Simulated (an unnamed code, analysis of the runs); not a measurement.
# A homologous series of junctions, from (SiH2)2 chain with amine ends, between Au (111) faces with adatoms, part 3 of 5

Aim: the decay constant of the conductance with molecular length.

unnamed code; DFT PBE, plane waves, PAW; relaxation of a junction, electrodes held but for their tips (the session's first sound run).

So far, conductance of the junction (G₀): step 3 (transmission between the leads, 86 atoms, molecule …) 0.0369.

**5. Relaxation of the scattering region, 89 atoms, molecule oligosilane 3, amine ends, units 3**

This step: DFT PBE, plane waves, PAW; relaxation of a junction, electrodes held but for their tips (unnamed code).

System of this step: (SiH2)3 chain with amine ends, between Au (111) faces with adatoms. The cell holds 89 atoms: 74 Au, 2 N, 3 Si and 10 H. Its edges and angles: a = 8.825 Å, b = 8.825 Å, c = 31.070 Å, α = 90.0°, β = 90.0°, γ = 60.0°. Electrodes: Au (111) 3x3 face with an adatom; the apex atoms were set 9.790 Å apart; the free molecule is N[SiH2][SiH2][SiH2]N. Regions: lower lead, 37 atoms (37 Au); bridge, 15 atoms (2 N, 3 Si and 10 H); upper lead, 37 atoms (37 Au). The structure is stacked along c, and the current runs across the ab planes.

The bridge and the electrodes' tips relax, while 72 atoms stay at the lead's spacing, so that the ends still repeat as a lead.

File input.yaml:

```yaml
crystal:
  lattice:
    - [8.8246926292, 0.0, 0.0]
    - [4.4123463146, 7.6424079975, 0.0]
    - [0.0, 0.0, 31.0701967992]
  atoms:
    - { symbol: Au, position: [0.722222222, 0.722222222, 0.0] }
    - { symbol: Au, position: [0.722222222, 0.055555556, 0.0] }
    - { symbol: Au, position: [0.722222222, 0.388888889, 0.0] }
    - { symbol: Au, position: [0.055555556, 0.722222222, 0.0] }
    - { symbol: Au, position: [0.055555556, 0.055555556, 0.0] }
    - { symbol: Au, position: [0.055555556, 0.388888889, 0.0] }
    - { symbol: Au, position: [0.388888889, 0.722222222, 0.0] }
    - { symbol: Au, position: [0.388888889, 0.055555556, 0.0] }
    - { symbol: Au, position: [0.388888889, 0.388888889, 0.0] }
    - { symbol: Au, position: [0.833333333, 0.833333333, 0.077301638] }
    - { symbol: Au, position: [0.833333333, 0.166666667, 0.077301638] }
    - { symbol: Au, position: [0.833333333, 0.5, 0.077301638] }
    - { symbol: Au, position: [0.166666667, 0.833333333, 0.077301638] }
    - { symbol: Au, position: [0.166666667, 0.166666667, 0.077301638] }
    - { symbol: Au, position: [0.166666667, 0.5, 0.077301638] }
    - { symbol: Au, position: [0.5, 0.833333333, 0.077301638] }
    - { symbol: Au, position: [0.5, 0.166666667, 0.077301638] }
    - { symbol: Au, position: [0.5, 0.5, 0.077301638] }
    - { symbol: Au, position: [0.944444444, 0.944444444, 0.154603277] }
    - { symbol: Au, position: [0.944444444, 0.277777778, 0.154603277] }
    - { symbol: Au, position: [0.944444444, 0.611111111, 0.154603277] }
    - { symbol: Au, position: [0.277777778, 0.944444444, 0.154603277] }
    - { symbol: Au, position: [0.277777778, 0.277777778, 0.154603277] }
    - { symbol: Au, position: [0.277777778, 0.611111111, 0.154603277] }
    - { symbol: Au, position: [0.611111111, 0.944444444, 0.154603277] }
    - { symbol: Au, position: [0.611111111, 0.277777778, 0.154603277] }
    - { symbol: Au, position: [0.611111111, 0.611111111, 0.154603277] }
    - { symbol: Au, position: [0.055555556, 0.055555556, 0.231904915] }
    - { symbol: Au, position: [0.055555556, 0.388888889, 0.231904915] }
    - { symbol: Au, position: [0.055555556, 0.722222222, 0.231904915] }
    - { symbol: Au, position: [0.388888889, 0.055555556, 0.231904915] }
    - { symbol: Au, position: [0.388888889, 0.388888889, 0.231904915] }
    - { symbol: Au, position: [0.388888889, 0.722222222, 0.231904915] }
    - { symbol: Au, position: [0.722222222, 0.055555556, 0.231904915] }
    - { symbol: Au, position: [0.722222222, 0.388888889, 0.231904915] }
    - { symbol: Au, position: [0.722222222, 0.722222222, 0.231904915] }
    - { symbol: Au, position: [0.5, 0.5, 0.303795439] }
    - { symbol: "N", position: [0.324273928, 0.500001442, 0.354695294] }
    - { symbol: Si, position: [0.417747986, 0.499999688, 0.402600504] }
    - { symbol: Si, position: [0.258091828, 0.499998709, 0.461349243] }
    - { symbol: Si, position: [0.417748081, 0.499998787, 0.520098051] }
    - { symbol: "N", position: [0.324274897, 0.499998481, 0.56800321] }
    - { symbol: H, position: [0.20274962, 0.606811893, 0.352017967] }
    - { symbol: H, position: [0.309557311, 0.393192746, 0.352017772] }
    - { symbol: H, position: [0.592842236, 0.341125238, 0.402750465] }
    - { symbol: H, position: [0.433968062, 0.65887412, 0.402750864] }
    - { symbol: H, position: [0.079209401, 0.657528473, 0.461349277] }
    - { symbol: H, position: [0.236740473, 0.342468175, 0.461349113] }
    - { symbol: H, position: [0.592842447, 0.34112433, 0.519948009] }
    - { symbol: H, position: [0.433966957, 0.658873837, 0.519947987] }
    - { symbol: H, position: [0.202749798, 0.606807509, 0.570680624] }
    - { symbol: H, position: [0.309560358, 0.39318852, 0.570680768] }
    - { symbol: Au, position: [0.5, 0.5, 0.618902922] }
    - { symbol: Au, position: [0.277777778, 0.277777778, 0.690793446] }
    - { symbol: Au, position: [0.277777778, 0.611111111, 0.690793446] }
    - { symbol: Au, position: [0.277777778, 0.944444444, 0.690793446] }
    - { symbol: Au, position: [0.611111111, 0.277777778, 0.690793446] }
    - { symbol: Au, position: [0.611111111, 0.611111111, 0.690793446] }
    - { symbol: Au, position: [0.611111111, 0.944444444, 0.690793446] }
    - { symbol: Au, position: [0.944444444, 0.277777778, 0.690793446] }
    - { symbol: Au, position: [0.944444444, 0.611111111, 0.690793446] }
    - { symbol: Au, position: [0.944444444, 0.944444444, 0.690793446] }
    - { symbol: Au, position: [0.388888889, 0.388888889, 0.768095085] }
    - { symbol: Au, position: [0.388888889, 0.722222222, 0.768095085] }
    - { symbol: Au, position: [0.388888889, 0.055555556, 0.768095085] }
    - { symbol: Au, position: [0.722222222, 0.388888889, 0.768095085] }
    - { symbol: Au, position: [0.722222222, 0.722222222, 0.768095085] }
    - { symbol: Au, position: [0.722222222, 0.055555556, 0.768095085] }
    - { symbol: Au, position: [0.055555556, 0.388888889, 0.768095085] }
    - { symbol: Au, position: [0.055555556, 0.722222222, 0.768095085] }
    - { symbol: Au, position: [0.055555556, 0.055555556, 0.768095085] }
    - { symbol: Au, position: [0.5, 0.5, 0.845396723] }
    - { symbol: Au, position: [0.5, 0.833333333, 0.845396723] }
    - { symbol: Au, position: [0.5, 0.166666667, 0.845396723] }
    - { symbol: Au, position: [0.833333333, 0.5, 0.845396723] }
    - { symbol: Au, position: [0.833333333, 0.833333333, 0.845396723] }
    - { symbol: Au, position: [0.833333333, 0.166666667, 0.845396723] }
    - { symbol: Au, position: [0.166666667, 0.5, 0.845396723] }
    - { symbol: Au, position: [0.166666667, 0.833333333, 0.845396723] }
    - { symbol: Au, position: [0.166666667, 0.166666667, 0.845396723] }
    - { symbol: Au, position: [0.611111111, 0.611111111, 0.922698362] }
    - { symbol: Au, position: [0.611111111, 0.944444444, 0.922698362] }
    - { symbol: Au, position: [0.611111111, 0.277777778, 0.922698362] }
    - { symbol: Au, position: [0.944444444, 0.611111111, 0.922698362] }
    - { symbol: Au, position: [0.944444444, 0.944444444, 0.922698362] }
    - { symbol: Au, position: [0.944444444, 0.277777778, 0.922698362] }
    - { symbol: Au, position: [0.277777778, 0.611111111, 0.922698362] }
    - { symbol: Au, position: [0.277777778, 0.944444444, 0.922698362] }
    - { symbol: Au, position: [0.277777778, 0.277777778, 0.922698362] }
kpoints:
  mp_grid: { grid: [2, 2, 1] }
scf:
  occupations: { method: fermi_dirac, width: 0.1 }
hamiltonian:
  xc: pbe
relax:
  constraints:
    - { sites: [0, 1, 2, 3, 4, 5, 6, 7, 8, 9, 10, 11, 12, 13, 14, 15, 16, 17, 18, 19, 20, 21, 22, 23, 24, 25, 26, 27, 28, 29, 30, 31, 32, 33, 34, 35, 53, 54, 55, 56, 57, 58, 59, 60, 61, 62, 63, 64, 65, 66, 67, 68, 69, 70, 71, 72, 73, 74, 75, 76, 77, 78, 79, 80, 81, 82, 83, 84, 85, 86, 87, 88] }
  f_tol: 0.05
  max_steps: 35
```

The run is started by

```bash
dft run input.yaml --threads 16 --pin off --max-ram 61440MiB --backend cuda --events-out ev --progress --plain --runs-dir out
```

Numbers of over 12 decimals in the logs are rounded to 6 here.

The program printed:

```text
[...]
SCF 1 converged in 7 iterations: F = -975877.294780 eV  dr2 = 9.43e-6
[...]
relax step   2: F+E_penalty+E_count = -975877.57576804 eV  Δ(F+E_penalty+E_count) = -2.810e-1 eV  max|allowed force component| = 8.863e-1 eV/Å  Δτ_max = 0.1997 Å  (6 SCF iters, dr2 threshold 1.00e-4 eV, accepted)
[...]
- { symbol: H, position: [0.222207, 0.340451, 0.458855] }
    - { symbol: H, position: [0.601596, 0.353032, 0.510807] }
    - { symbol: H, position: [0.402875, 0.665835, 0.522008] }
    - { symbol: H, position: [0.239019, 0.514129, 0.580878] }
    - { symbol: H, position: [0.404980, 0.313334, 0.576446] }
    - { symbol: Au, position: [0.506141, 0.509439, 0.622164] }
[...]
- { symbol: Au, position: [0.944444444, 0.277778, 0.922698] }
    - { symbol: Au, position: [0.277777778, 0.611111, 0.922698] }
    - { symbol: Au, position: [0.277778, 0.944444, 0.922698] }
    - { symbol: Au, position: [0.277778, 0.277778, 0.922698] }
```

The job ended after 23 s (1 × NVIDIA GB200 with 16 threads of Arm Neoverse V2, shared host; peak memory 1.8 GiB; 61 s of CPU time).

Step by step:

| step | energy less that of the first step (eV) | largest force component (eV/Å) |
| --- | --- | --- |
| 1 | 0.0000 | 1.4120 |
| 2 | -0.2810 | 0.8863 |
| 3 | -0.4122 | 0.2718 |
| 4 | -0.4396 | 0.1537 |
| 5 | -0.4159 | 0.8319 |
| 6 | -0.4455 | 0.0393 |
| 7 | -0.4505 | 0.0869 |
| 8 | -0.4541 | 0.1055 |
| 9 | -0.4584 | 0.1049 |
| 10 | -0.4605 | 0.0496 |
| 11 | -0.4605 | 0.0494 |
| 12 | -0.4633 | 0.0254 |
| 13 | -0.4651 | 0.0715 |
| 14 | -0.4661 | 0.0661 |
| 15 | -0.4680 | 0.0438 |
| 16 | -0.4680 | 0.0438 |

Relaxation step 5 was tried and not accepted.

The atoms that moved most (Å):

| atom | dx | dy | dz | length |
| --- | --- | --- | --- | --- |
| H52 | 0.490 | -0.610 | 0.179 | 0.803 |
| H43 | 0.490 | 0.610 | -0.179 | 0.803 |
| H51 | -0.089 | -0.708 | 0.317 | 0.781 |
| H44 | -0.089 | 0.708 | -0.317 | 0.781 |
| N38 | 0.118 | 0.443 | -0.094 | 0.468 |
| N42 | 0.118 | -0.443 | 0.094 | 0.468 |
| H49 | 0.130 | 0.091 | -0.284 | 0.325 |
| H46 | 0.130 | -0.091 | 0.284 | 0.325 |

The largest force component on a free atom ends at 0.044 eV/Å, under the limit of 0.05. The apex atoms end 9.99 Å apart, and their nearest bridge atoms lie at 2.26 Å (Au–N) and 2.26 Å (Au–N).

**6. Transmission between the leads, 89 atoms, molecule oligosilane 3, amine ends, units 3**

This step: DFT PBE, plane waves, PAW; transmission of a junction between electrodes (unnamed code).

The transmission is computed for this geometry in the same way.

File input.yaml:

```yaml
crystal:
  lattice:
    - [8.8246926292, 0.0, 0.0]
    - [4.4123463146, 7.6424079975, 0.0]
    - [0.0, 0.0, 31.0701967992]
  atoms:
    - { symbol: Au, position: [0.722222222, 0.722222222, 1.59e-08] }
    - { symbol: Au, position: [0.722222222, 0.055555556, 1.59e-08] }
    - { symbol: Au, position: [0.722222222, 0.388888889, 1.59e-08] }
    - { symbol: Au, position: [0.055555556, 0.722222222, 1.59e-08] }
    - { symbol: Au, position: [0.0555555555, 0.055555556, 1.59e-08] }
    - { symbol: Au, position: [0.0555555555, 0.388888889, 1.59e-08] }
    - { symbol: Au, position: [0.388888889, 0.722222222, 1.59e-08] }
    - { symbol: Au, position: [0.3888888885, 0.055555556, 1.59e-08] }
    - { symbol: Au, position: [0.388888889, 0.388888889, 1.59e-08] }
    - { symbol: Au, position: [0.8333333335, 0.833333333, 0.0773016544] }
    - { symbol: Au, position: [0.833333333, 0.166666667, 0.0773016544] }
    - { symbol: Au, position: [0.833333333, 0.5, 0.0773016544] }
    - { symbol: Au, position: [0.166666667, 0.833333333, 0.0773016544] }
    - { symbol: Au, position: [0.1666666665, 0.166666667, 0.0773016544] }
    - { symbol: Au, position: [0.166666667, 0.5, 0.0773016544] }
    - { symbol: Au, position: [0.5, 0.833333333, 0.0773016544] }
    - { symbol: Au, position: [0.5, 0.166666667, 0.0773016544] }
    - { symbol: Au, position: [0.5, 0.5, 0.0773016544] }
    - { symbol: Au, position: [0.9444444445, 0.944444444, 0.1546032929] }
    - { symbol: Au, position: [0.944444444, 0.277777778, 0.1546032929] }
    - { symbol: Au, position: [0.9444444445, 0.611111111, 0.1546032929] }
    - { symbol: Au, position: [0.277777778, 0.944444444, 0.1546032929] }
    - { symbol: Au, position: [0.277777778, 0.277777778, 0.1546032929] }
    - { symbol: Au, position: [0.277777778, 0.611111111, 0.1546032929] }
    - { symbol: Au, position: [0.6111111115, 0.944444444, 0.1546032929] }
    - { symbol: Au, position: [0.611111111, 0.277777778, 0.1546032929] }
    - { symbol: Au, position: [0.611111111, 0.611111111, 0.1546032929] }
    - { symbol: Au, position: [0.0555555555, 0.055555556, 0.2319049314] }
    - { symbol: Au, position: [0.0555555555, 0.388888889, 0.2319049314] }
    - { symbol: Au, position: [0.055555556, 0.722222222, 0.2319049314] }
    - { symbol: Au, position: [0.3888888885, 0.055555556, 0.2319049314] }
    - { symbol: Au, position: [0.388888889, 0.388888889, 0.2319049314] }
    - { symbol: Au, position: [0.388888889, 0.722222222, 0.2319049314] }
    - { symbol: Au, position: [0.722222222, 0.055555556, 0.2319049314] }
    - { symbol: Au, position: [0.722222222, 0.388888889, 0.2319049314] }
    - { symbol: Au, position: [0.722222222, 0.722222222, 0.2319049314] }
    - { symbol: Au, position: [0.5155797999, 0.4905614932, 0.3005339686] }
    - { symbol: "N", position: [0.3086493026, 0.5579425593, 0.3516542594] }
    - { symbol: Si, position: [0.406763047, 0.5093780699, 0.4036313809] }
    - { symbol: Si, position: [0.2403803031, 0.5, 0.4613491969] }
    - { symbol: Si, position: [0.416141117, 0.4906219301, 0.5190670129] }
    - { symbol: "N", position: [0.3665918619, 0.4420574407, 0.5710441344] }
    - { symbol: H, position: [0.2183132026, 0.6866664445, 0.3462527818] }
    - { symbol: H, position: [0.253148161, 0.4858712055, 0.3418204813] }
    - { symbol: H, position: [0.5687094267, 0.3341653672, 0.4006899582] }
    - { symbol: H, position: [0.4546274281, 0.6469684451, 0.4118912125] }
    - { symbol: H, position: [0.0626580214, 0.6595491999, 0.4638429103] }
    - { symbol: H, position: [0.2222072214, 0.3404508001, 0.4588554835] }
    - { symbol: H, position: [0.6015958733, 0.3530315549, 0.5108071813] }
    - { symbol: H, position: [0.4028747939, 0.6658346328, 0.5220084356] }
    - { symbol: H, position: [0.2390193665, 0.5141287945, 0.5808779125] }
    - { symbol: H, position: [0.404979647, 0.3133335555, 0.576445612] }
    - { symbol: Au, position: [0.5061412931, 0.5094385068, 0.6221644252] }
    - { symbol: Au, position: [0.277777778, 0.277777778, 0.6907934624] }
    - { symbol: Au, position: [0.277777778, 0.611111111, 0.6907934624] }
    - { symbol: Au, position: [0.277777778, 0.944444444, 0.6907934624] }
    - { symbol: Au, position: [0.611111111, 0.277777778, 0.6907934624] }
    - { symbol: Au, position: [0.611111111, 0.611111111, 0.6907934624] }
    - { symbol: Au, position: [0.6111111115, 0.944444444, 0.6907934624] }
    - { symbol: Au, position: [0.944444444, 0.277777778, 0.6907934624] }
    - { symbol: Au, position: [0.9444444445, 0.611111111, 0.6907934624] }
    - { symbol: Au, position: [0.9444444445, 0.944444444, 0.6907934624] }
    - { symbol: Au, position: [0.388888889, 0.388888889, 0.7680951009] }
    - { symbol: Au, position: [0.388888889, 0.722222222, 0.7680951009] }
    - { symbol: Au, position: [0.3888888885, 0.055555556, 0.7680951009] }
    - { symbol: Au, position: [0.722222222, 0.388888889, 0.7680951009] }
    - { symbol: Au, position: [0.722222222, 0.722222222, 0.7680951009] }
    - { symbol: Au, position: [0.722222222, 0.055555556, 0.7680951009] }
    - { symbol: Au, position: [0.0555555555, 0.388888889, 0.7680951009] }
    - { symbol: Au, position: [0.055555556, 0.722222222, 0.7680951009] }
    - { symbol: Au, position: [0.0555555555, 0.055555556, 0.7680951009] }
    - { symbol: Au, position: [0.5, 0.5, 0.8453967394] }
    - { symbol: Au, position: [0.5, 0.833333333, 0.8453967394] }
    - { symbol: Au, position: [0.5, 0.166666667, 0.8453967394] }
    - { symbol: Au, position: [0.833333333, 0.5, 0.8453967394] }
    - { symbol: Au, position: [0.8333333335, 0.833333333, 0.8453967394] }
    - { symbol: Au, position: [0.833333333, 0.166666667, 0.8453967394] }
    - { symbol: Au, position: [0.166666667, 0.5, 0.8453967394] }
    - { symbol: Au, position: [0.166666667, 0.833333333, 0.8453967394] }
    - { symbol: Au, position: [0.1666666665, 0.166666667, 0.8453967394] }
    - { symbol: Au, position: [0.611111111, 0.611111111, 0.9226983779] }
    - { symbol: Au, position: [0.6111111115, 0.944444444, 0.9226983779] }
    - { symbol: Au, position: [0.611111111, 0.277777778, 0.9226983779] }
    - { symbol: Au, position: [0.9444444445, 0.611111111, 0.9226983779] }
    - { symbol: Au, position: [0.9444444445, 0.944444444, 0.9226983779] }
    - { symbol: Au, position: [0.944444444, 0.277777778, 0.9226983779] }
    - { symbol: Au, position: [0.277777778, 0.611111111, 0.9226983779] }
    - { symbol: Au, position: [0.277777778, 0.944444444, 0.9226983779] }
    - { symbol: Au, position: [0.277777778, 0.277777778, 0.9226983779] }
kpoints:
  mp_grid: { grid: [4, 4, 1] }
scf:
  occupations: { method: fermi_dirac, width: 0.1 }
hamiltonian:
  xc: pbe
output:
  transmission: { leads: [[80, 0]], e_range: [-0.7, 0.7], de: 0.035, kmesh: [4, 4] }
  dos: { projected: true, e_range: [-5, 4] }
  write_potential: true
  write_density: true
  volumetric_format: npy
```

The program printed:

```text
[...]
Crystal: 89 atoms, lattice volume = 2095.433 Å³
Basis set: ecut = 420 eV, 40957 PW (Γ)
Bands: 863, of which v1, the nominal top of the filled ones, is band 719 counted from 1 (718 counted from 0)
Symmetry: 2 space group operations
[...]
k-points: 7 of 16 (time reversal used)
[...]
transmission: 432 of 480 steps passed
[...]
SCF converged after 9 iterations
[...]
--- Transmission ---
  basis      : 595 plane waves across, 48 finite elements along
  points     : 10, standing for a mesh of 4 x 4
  on the GPU : 10 of these points
[...]
filled         : 0.7 meV over the level at which it is neutral
    channels       : 7.687500e0 a spin
[...]
junction   : crystal 0 to crystal 0, -0.50 to 28.17 Å
    transmission   : 1.521242e-2 a spin
[...]
resistance     : 5.6639e-1 Ω µm² beyond half of each lead's own
```

Elapsed: 2.9 min, on 1 × NVIDIA GB200 with 16 threads; peak memory 17 GiB; 21 min of CPU time.

The conductance is 0.0153 G₀. The conductance is 0.42 times that of the last run that gave one. The lead's Hamiltonian steps by 25.1 meV, which the program calls too much for a lead. The largest term of the program's error estimate is 65 %, from the k-mesh.

**7. Conductance and thermopower from T(E), 89 atoms**

This step: Landauer integrals over the computed T(E), interpolated linearly between its energies (analysis of the runs above).

The thermopower is -10.8 μV/K. The Lorenz ratio is 1.04, where the Wiedemann-Franz law gives 1. These values rest on a semilocal level alignment and on the mesh across the current. Moving the level by up to 0.1 eV either way gives -22 to -6.3 μV/K.

[end of part 3 of 5]

[Logs are printed without paths, hosts, clocks, repeated set-up lines and the standing remarks that a program may print on its own settings, such as how far it seeks lower states.]

[Hosts, paths, dates, database ids (printed as entryN), source tags and the programs' standing remarks are cut or masked in the printed files.]
